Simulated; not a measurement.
# What other settings do to the phonons of HfO2 monolayer (1T), part 2 of 2

Wanted: the effect of changed and faulty phonon settings on HfO2 monolayer (1T).

DFT LDA, scalar-relativistic, plane waves, PAW.

So far, highest frequency on the path or at a solved wavevector (cm⁻¹): step 3 (phonons on a q mesh) 656.

### 4. Test: looser force threshold

The change under test: looser force threshold. Small displacements give small forces, which a loose threshold can swamp. Against the base run the input also has finite displacements, to which this key belongs, in place of linear response, in the unit cell, no typed dielectric and Born tensors and a cap on SCF iterations.

input.yaml

```yaml
crystal:
  lattice:
    - [3.195681106, 0.0, 0.0]
    - [-1.597840553, 2.7675410202, 0.0]
    - [0.0, 0.0, 28.308]
  atoms:
    - { symbol: Hf, position: [0.0, 0.0, 0.3532570298] }
    - { symbol: O, position: [0.3333333333, 0.6666666667, 0.386969607] }
    - { symbol: O, position: [0.6666666667, 0.3333333333, 0.3195444526] }
  periodic: [true, true, false]
kpoints:
  mp_grid: { grid: [12, 12, 1] }
hamiltonian:
  xc: lda
scf:
  occupations: { method: fixed }
  max_iter: 90
output:
  eigenvalues: true
phonons:
  method: fd
  supercell: [1, 1, 1]
  dr2_threshold: 0.0001
  amplitude: 0.002
```

The run is started by

```bash
$ dft run input.yaml --threads 4 --pin off --max-ram 14336MiB --backend cpu --events-out ev --progress --plain --runs-dir out
```

Numbers of over 12 decimals in the logs are rounded to 6 here.

The log of the run:

```text
Warning: phonons.dr2_threshold = 1e-4 eV is looser than this run's default, which is 1e-7 eV or tighter. The error in the forces grows as the threshold's square root, so leave the key out unless less accurate forces are enough
[...]
Crystal: 3 atoms, lattice volume = 250.361 Å³
Basis set: ecut = 420 eV, 4931 PW (Γ)
Bands: 23, of which v1, the nominal top of the filled ones, is band 19 counted from 1 (18 counted from 0)
Symmetry: 12 space group operations
k-points: 19 of 144
[...]
SCF iter   1: F=—  HF=-16592.174152 eV  |F-HF|=—  |Δ(HF+E_count)|=         —  Δρ=8.08e-3  dr2=1.68e-1  ethr=1.77e-3  ⟨swp⟩=6.7  Hψ=2440  notcnv=0  defer=37
[...]
SCF iter   6: F=-16592.135136 eV  HF=-16592.135137 eV  |F-HF|=9.43e-7  |Δ(HF+E_count)|=   3.07e-6  Δρ=1.38e-5  dr2=7.66e-7  ethr=6.39e-9  ⟨swp⟩=20.1  Hψ=4326  notcnv=0
SCF 1 converged in 6 iterations: F = -16592.135136 eV  dr2 = 7.66e-7
[...]
Symmetry: 6 space group operations
k-points: 19 of 144 (time reversal used)
[...]
iter 1 solved again at ethr=1.59e-7 eV; its pass at ethr=3.10e-3 eV (dr2=6.04e-5 eV) is discarded
[...]
SCF iter   3: F=-16592.135069 eV  HF=-16592.135079 eV  |F-HF|=9.81e-6  |Δ(HF+E_count)|=   1.19e-5  Δρ=5.30e-5  dr2=1.09e-5  ethr=1.59e-7  ⟨swp⟩=10.7  Hψ=3176  notcnv=0
SCF 2 converged in 3 iterations: F = -16592.135069 eV  dr2 = 1.09e-5
[...]
SCF iter   2: F=-16592.135054 eV  HF=-16592.135085 eV  |F-HF|=3.05e-5  |Δ(HF+E_count)|=   1.92e-6  Δρ=8.62e-5  dr2=3.21e-5  ethr=3.60e-8  ⟨swp⟩=11.1  Hψ=3285  notcnv=0
SCF 3 converged in 2 iterations: F = -16592.135054 eV  dr2 = 3.21e-5
Symmetry: 2 space group operations
k-points: 43 of 144 (time reversal used)
[...]
SCF iter   2: F=-16592.135119 eV  HF=-16592.135120 eV  |F-HF|=3.34e-7  |Δ(HF+E_count)|=   2.05e-6  Δρ=3.44e-5  dr2=8.42e-7  ethr=1.53e-8  ⟨swp⟩=9.7  Hψ=7024  notcnv=0
SCF 4 converged in 2 iterations: F = -16592.135119 eV  dr2 = 8.42e-7
[...]
SCF iter   2: F=-16592.135097 eV  HF=-16592.135115 eV  |F-HF|=1.83e-5  |Δ(HF+E_count)|=   7.71e-6  Δρ=6.07e-5  dr2=1.95e-5  ethr=7.60e-8  ⟨swp⟩=11.4  Hψ=7643  notcnv=0
SCF 5 converged in 2 iterations: F = -16592.135097 eV  dr2 = 1.95e-5
[...]
SCF iter   3: F=-16592.135110 eV  HF=-16592.135111 eV  |F-HF|=4.90e-7  |Δ(HF+E_count)|=   9.93e-6  Δρ=1.63e-5  dr2=6.73e-7  ethr=5.92e-8  ⟨swp⟩=10.4  Hψ=6779  notcnv=0
SCF 6 converged in 3 iterations: F = -16592.135110 eV  dr2 = 6.73e-7
SCF converged after 6 iterations
Free energy (F): -16592.135136 eV
[...]
Internal energy: -16592.135136 eV  (E = F + TS)
E sigma→0 (E₀):  -16592.135136 eV
Fermi energy:    -8.197802 eV
[...]
--- Forces (eV/Å), atoms counted from 1 ---
  atom   1  Hf    -0.00000000    -0.00000000     0.00000000
  atom   2  O     -0.00000000    -0.00000000    -0.00188880
  atom   3  O      0.00000000     0.00000000     0.00188880
  max |Σ_I F_I| component: 8.82e-23 eV/Å
--- Band table (eV; the first three rows and the last of 19) ---
  k-point 0: bands = [... 15 lower, -11.6160, -8.8879, -8.3806, -8.3806, -3.0174, -3.0174, -2.5397, -0.5971]
  k-point 1: bands = [... 15 lower, -11.5255, -8.8249, -8.6529, -8.4927, -3.0224, -2.8371, -2.3267, -0.5394]
  k-point 2: bands = [... 15 lower, -11.2899, -9.4356, -8.7553, -8.4920, -3.0774, -2.3810, -1.8979, -0.4132]
  k-point 18: bands = [... 15 lower, -11.2001, -9.3635, -9.3635, -8.8322, -3.1343, -1.6545, -1.6545, 2.3316]
--- Phonons: 5 displaced members + reference (amplitude 0.002 Å, Σ member SCF iterations 12) ---
  symmetry images taken by strict's conditions (phonons.symmetry_images: auto; settled by the asymmetry read); asymmetry of the core-correction force 9.9e-6 eV/Å at the most on a site, 1.4e-5 eV/Å summed over every site of the supercell
  ASR residual: 2.233e0 → 0.000e0 eV/Å²; symmetrization residual: 8.072e-1 eV/Å²
  largest component of a force at the reference: 1.9e-3 eV/Å
  ASR residual per site (eV/Å²): 2.23e0 1.83e0 1.83e0
  Γ frequencies (cm⁻¹): 0.00 0.00 0.00 286.32 286.32 526.76 532.16 532.16 561.64
[...]
```

It took 14 s on 4 threads of AMD EPYC 7R13 (Zen 3), shared host; peak memory 0.66 GiB.

The run finished. A setting was moved off its sound value on purpose, so it serves as a test and not as the result.

The fault put into the input: a force threshold too loose for the displacement.

### 5. Test: response accuracy high

The change under test: response accuracy high. The key sets when the response loops end. Against the base run the input also has a 2×2×1 q mesh and its own field response in place of the typed tensors.

input.yaml, the sections that differ from step 4:

```yaml
scf:
  occupations: { method: fixed }
phonons:
  method: dfpt
  dielectric: true
  qmesh: [2, 2, 1]
  temperatures: { t_max: 1000, t_step: 50 }
  qpath:
    path:
      - [0.0, 0.0, 0.0]
      - [0.5, 0.0, 0.0]
      - [0.33333333, 0.33333333, 0.0]
      - [0.0, 0.0, 0.0]
    npoints: 10
  isolated: true
  response_accuracy: high
# crystal, kpoints, hamiltonian, output: as in step 4
```

The log of the run:

```text
[...]
Crystal: 3 atoms, lattice volume = 250.361 Å³
Basis set: ecut = 420 eV, 4931 PW (Γ), exchange–correlation on 48×48×384 points (8 copies of the dense FFT grid, shifted against one another)
Bands: 23, of which v1, the nominal top of the filled ones, is band 19 counted from 1 (18 counted from 0)
Symmetry: 12 space group operations
k-points: 43 of 144 (irreducible under 2 space group operations, time reversal used)
[...]
SCF iter   1: F=—  HF=-16592.174013 eV  |F-HF|=—  |Δ(HF+E_count)|=         —  Δρ=8.04e-3  dr2=1.67e-1  ethr=1.77e-3  ⟨swp⟩=6.8  Hψ=5541  notcnv=0  defer=85
[...]
SCF iter   9: F=-16592.135020 eV  HF=-16592.135020 eV  |F-HF|=2.18e-11  |Δ(HF+E_count)|=   1.11e-9  Δρ=9.69e-8  dr2=1.07e-11  ethr=1.00e-12  ⟨swp⟩=22.0  Hψ=11989  notcnv=0
SCF 1 converged in 9 iterations: F = -16592.135020 eV  dr2 = 1.07e-11
[...]
SCF converged after 9 iterations
Free energy (F): -16592.135020 eV
[...]
Internal energy: -16592.135020 eV  (E = F + TS)
E sigma→0 (E₀):  -16592.135020 eV
Fermi energy:    -8.195801 eV
[...]
--- Band table (eV; the first three rows and the last of 43) ---
  k-point 0: bands = [... 15 lower, -11.6142, -8.8860, -8.3786, -8.3786, -3.0155, -3.0155, -2.5386, -0.5969]
  k-point 1: bands = [... 15 lower, -11.5236, -8.8229, -8.6509, -8.4906, -3.0205, -2.8352, -2.3256, -0.5396]
  k-point 2: bands = [... 15 lower, -11.2880, -9.4336, -8.7533, -8.4901, -3.0757, -2.3791, -1.8966, -0.4137]
  k-point 42: bands = [... 15 lower, -10.6713, -9.6250, -9.4774, -8.4845, -2.8582, -2.0634, -1.4055, 1.6892]
[...]
ASR residual: 1.456e-4 → 0.000e0 eV/Å²; symmetrization residual: 8.469e-8 eV/Å²
[...]
ASR residual per site (eV/Å²): 2.16e-5 1.46e-4 1.46e-4
  Γ frequencies (cm⁻¹): 0.00 0.00 0.00 292.17 292.17 538.07 538.07 541.08 561.46
  ε∞ (high-frequency dielectric tensor):
        1.627922     0.000000     0.000000
        0.000000     1.627922    -0.000000
        0.000000    -0.000000     1.103659
[...]
1.414507     0.000000     0.000000
        0.000000     1.414507    -0.000000
        0.000000    -0.000000     0.233510
[...]
Born effective charges Z* (e; rows j = field, columns β = displacement):
    site 0:
         6.15346    0.00000   -0.00000
         0.00000    6.15346    0.00000
         0.00000   -0.00000    0.90262
    site 1:
        -3.07673    0.00000    0.00000
         0.00000   -3.07673   -0.00000
         0.00000    0.00000   -0.45131
    site 2:
        -3.07673    0.00000    0.00000
         0.00000   -3.07673   -0.00000
         0.00000    0.00000   -0.45131
  Z* charge neutrality: 5.505e-5 e pre-enforcement
[...]
optical modes at Γ without the LO–TO term, one row a degenerate level:
      ω (cm⁻¹)  modes    IR ((D/Å)²/amu)
        292.17      2            64.3906
        538.07      2             0.0000
        541.08      1             0.6927
        561.46      1             0.0000
--- Phonons (arbitrary-q DFPT): 2 irreducible q on the 2×2×1 mesh ---
[...]
interpolated dispersion: 31 rows × 9 modes
[...]
```

The job ended after 1.7 min (4 threads; peak memory 1.3 GiB).

Numbers from this step:

```
sum-rule residual before enforcement                       : 1.46e-4 eV/Å²
mean frequency                                             : 362.1 cm⁻¹
lowest mode on the q mesh (acoustic modes at Γ apart)      : 56.95 cm⁻¹
edges of the widest gap between branches, on path and mesh : 227.3, 292.2 cm⁻¹
```

Frequencies (cm⁻¹) solved at each irreducible wavevector; negative means imaginary. Frequencies by wavevector, by row:

```tsv
q in reciprocal lattice units	star	mode 1	mode 2	mode 3	mode 4	mode 5	mode 6	mode 7	mode 8	mode 9
0 0 0	1	0	0	0	292.2	292.2	538.1	538.1	541.1	561.5
0 -0.5 0	3	57	121	224.8	398.5	435.8	452	460.3	514.6	655.6
```

Without the LO-TO term. Patterns of degenerate modes are one choice out of their space. The modes at Γ (shares of kinetic energy by element, %):

```tsv
mode	frequency (cm⁻¹)	symmetry	Hf %	O %
1	0.0	acoustic	85	15
2	0.0	acoustic	85	15
3	0.0	acoustic	85	15
4	292.2	Eu	15	85
5	292.2	Eu	15	85
6	538.1	Eg	0	100
7	538.1	Eg	0	100
8	541.1	A2u	15	85
9	561.5	A1g	0	100
```

With response accuracy high the modes at Γ move by less than 0.1 cm⁻¹.

### 6. Test: SCF threshold 1e-07 eV

The change under test: SCF threshold 1e-07 eV. Left out, the threshold of a response run is 1e-10 eV or tighter, since second derivatives need a tighter ground state than energies do; the typed value is looser. Against the base run the input also has a 2×2×1 q mesh and its own field response in place of the typed tensors.

Edit input.yaml of step 5 so:

```diff
@@ -16,2 +16,3 @@
   occupations: { method: fixed }
+  convergence: { dr2_threshold: 1.0e-07 }
 output:
@@ -31,2 +32 @@
   isolated: true
-  response_accuracy: high
```

The log of the run:

```text
[...]
Crystal: 3 atoms, lattice volume = 250.361 Å³
Basis set: ecut = 420 eV, 4931 PW (Γ), exchange–correlation on 48×48×384 points (8 copies of the dense FFT grid, shifted against one another)
Bands: 23, of which v1, the nominal top of the filled ones, is band 19 counted from 1 (18 counted from 0)
Symmetry: 12 space group operations
k-points: 43 of 144 (irreducible under 2 space group operations, time reversal used)
[...]
SCF iter   1: F=—  HF=-16592.174013 eV  |F-HF|=—  |Δ(HF+E_count)|=         —  Δρ=8.04e-3  dr2=1.67e-1  ethr=1.77e-3  ⟨swp⟩=6.8  Hψ=5541  notcnv=0  defer=85
[...]
SCF iter   7: F=-16592.135019 eV  HF=-16592.135020 eV  |F-HF|=2.34e-8  |Δ(HF+E_count)|=   1.99e-7  Δρ=3.74e-6  dr2=3.89e-8  ethr=2.63e-10  ⟨swp⟩=25.3  Hψ=14124  notcnv=0
SCF 1 converged in 7 iterations: F = -16592.135019 eV  dr2 = 3.89e-8
[...]
SCF converged after 7 iterations
Free energy (F): -16592.135019 eV
[...]
Internal energy: -16592.135019 eV  (E = F + TS)
E sigma→0 (E₀):  -16592.135019 eV
Fermi energy:    -8.196011 eV
[...]
--- Band table (eV; the first three rows and the last of 43) ---
  k-point 0: bands = [... 15 lower, -11.6144, -8.8862, -8.3788, -8.3788, -3.0156, -3.0156, -2.5387, -0.5973]
  k-point 1: bands = [... 15 lower, -11.5238, -8.8231, -8.6511, -8.4908, -3.0206, -2.8353, -2.3257, -0.5399]
  k-point 2: bands = [... 15 lower, -11.2882, -9.4338, -8.7535, -8.4903, -3.0757, -2.3792, -1.8967, -0.4139]
  k-point 42: bands = [... 15 lower, -10.6715, -9.6252, -9.4776, -8.4847, -2.8582, -2.0636, -1.4056, 1.6891]
[...]
ASR residual: 9.546e-3 → 0.000e0 eV/Å²; symmetrization residual: 2.194e-7 eV/Å²
[...]
ASR residual per site (eV/Å²): 9.55e-3 6.87e-4 6.87e-4
  Γ frequencies (cm⁻¹): 0.00 0.00 0.00 292.18 292.18 538.07 538.07 541.08 561.45
  ε∞ (high-frequency dielectric tensor):
        1.627903     0.000000     0.000000
        0.000000     1.627903    -0.000000
        0.000000    -0.000000     1.103664
[...]
1.414464     0.000000     0.000000
        0.000000     1.414464    -0.000000
        0.000000    -0.000000     0.233521
[...]
Born effective charges Z* (e; rows j = field, columns β = displacement):
    site 0:
         6.15370    0.00000    0.00000
         0.00000    6.15370   -0.00000
         0.00000   -0.00000    0.90273
    site 1:
        -3.07685    0.00000   -0.00000
         0.00000   -3.07685    0.00000
         0.00000    0.00000   -0.45137
    site 2:
        -3.07685    0.00000    0.00000
         0.00000   -3.07685    0.00000
         0.00000    0.00000   -0.45137
  Z* charge neutrality: 5.226e-4 e pre-enforcement
[...]
optical modes at Γ without the LO–TO term, one row a degenerate level:
      ω (cm⁻¹)  modes    IR ((D/Å)²/amu)
        292.18      2            64.3956
        538.07      2             0.0000
        541.08      1             0.6929
        561.45      1             0.0000
--- Phonons (arbitrary-q DFPT): 2 irreducible q on the 2×2×1 mesh ---
[...]
interpolated dispersion: 31 rows × 9 modes
[...]
```

It took 94 s on 4 threads; peak memory 1.3 GiB.

This step gave:

- sum-rule residual before enforcement: 0.009546 eV/Å²
- miss of the charge sum rule: 5.23e-4 e
- mean frequency: 362.2 cm⁻¹

Frequencies (cm⁻¹) solved at each irreducible wavevector; negative means imaginary. Frequencies by wavevector, by row:

```tsv
q in reciprocal lattice units	star	mode 1	mode 2	mode 3	mode 4	mode 5	mode 6	mode 7	mode 8	mode 9
0 0 0	1	0	0	0	292.2	292.2	538.1	538.1	541.1	561.5
0 -0.5 0	3	57	121	224.8	398.5	435.8	452	460.3	514.6	655.6
```

Without the LO-TO term. Patterns of degenerate modes are one choice out of their space. Modes at Γ, with each element's share of the kinetic energy:

```tsv
mode	frequency (cm⁻¹)	symmetry	Hf %	O %
1	0.0	acoustic	85	15
2	0.0	acoustic	85	15
3	0.0	acoustic	85	15
4	292.2	Eu	15	85
5	292.2	Eu	15	85
6	538.1	Eg	0	100
7	538.1	Eg	0	100
8	541.1	A2u	15	85
9	561.5	A1g	0	100
```

With SCF threshold 1e-07 eV the modes at Γ move by less than 0.1 cm⁻¹.

### 7. Results

| Item | Value |
| --- | --- |
| highest optical mode at the zone centre (no LO-TO term), base | 561 cm⁻¹ |
| lowest optical zone-centre mode, base | 292 cm⁻¹ |
| highest optical mode at the zone centre (no LO-TO term), response accuracy high | 561 cm⁻¹ |
| lowest optical zone-centre mode, response accuracy high | 292 cm⁻¹ |
| highest optical mode at the zone centre (no LO-TO term), SCF threshold 1e-07 eV | 561 cm⁻¹ |
| lowest optical zone-centre mode, SCF threshold 1e-07 eV | 292 cm⁻¹ |

**Reading.** Of the tests that ran, the largest move (34.7 cm⁻¹) comes with looser force threshold. With finite displacements and looser force threshold in place of linear response, the modes at Γ move by up to 34.7 cm⁻¹, and the result is not to be trusted. With response accuracy high the modes at Γ move by less than 0.1 cm⁻¹. With SCF threshold 1e-07 eV the modes at Γ move by less than 0.1 cm⁻¹. In a sheet or slab the interpolated bending branch near Γ is rough, since the rotational sum rule isn't imposed. Dielectric tensors refer to the cell with its vacuum. Spin-orbit coupling is left out, which can matter for the heavy elements here. The starting cell was built on a prototype and not taken from a measurement. These are harmonic frequencies at zero temperature: anharmonic shifts, linewidths and thermal expansion are left out.

[Logs are printed without paths, hosts, clocks, repeated set-up lines and the standing remarks that a program may print on its own settings, such as how far it seeks lower states.]

[Hosts, paths, dates, database ids (printed as entryN), source tags and the programs' standing remarks are cut or masked in the printed files.]
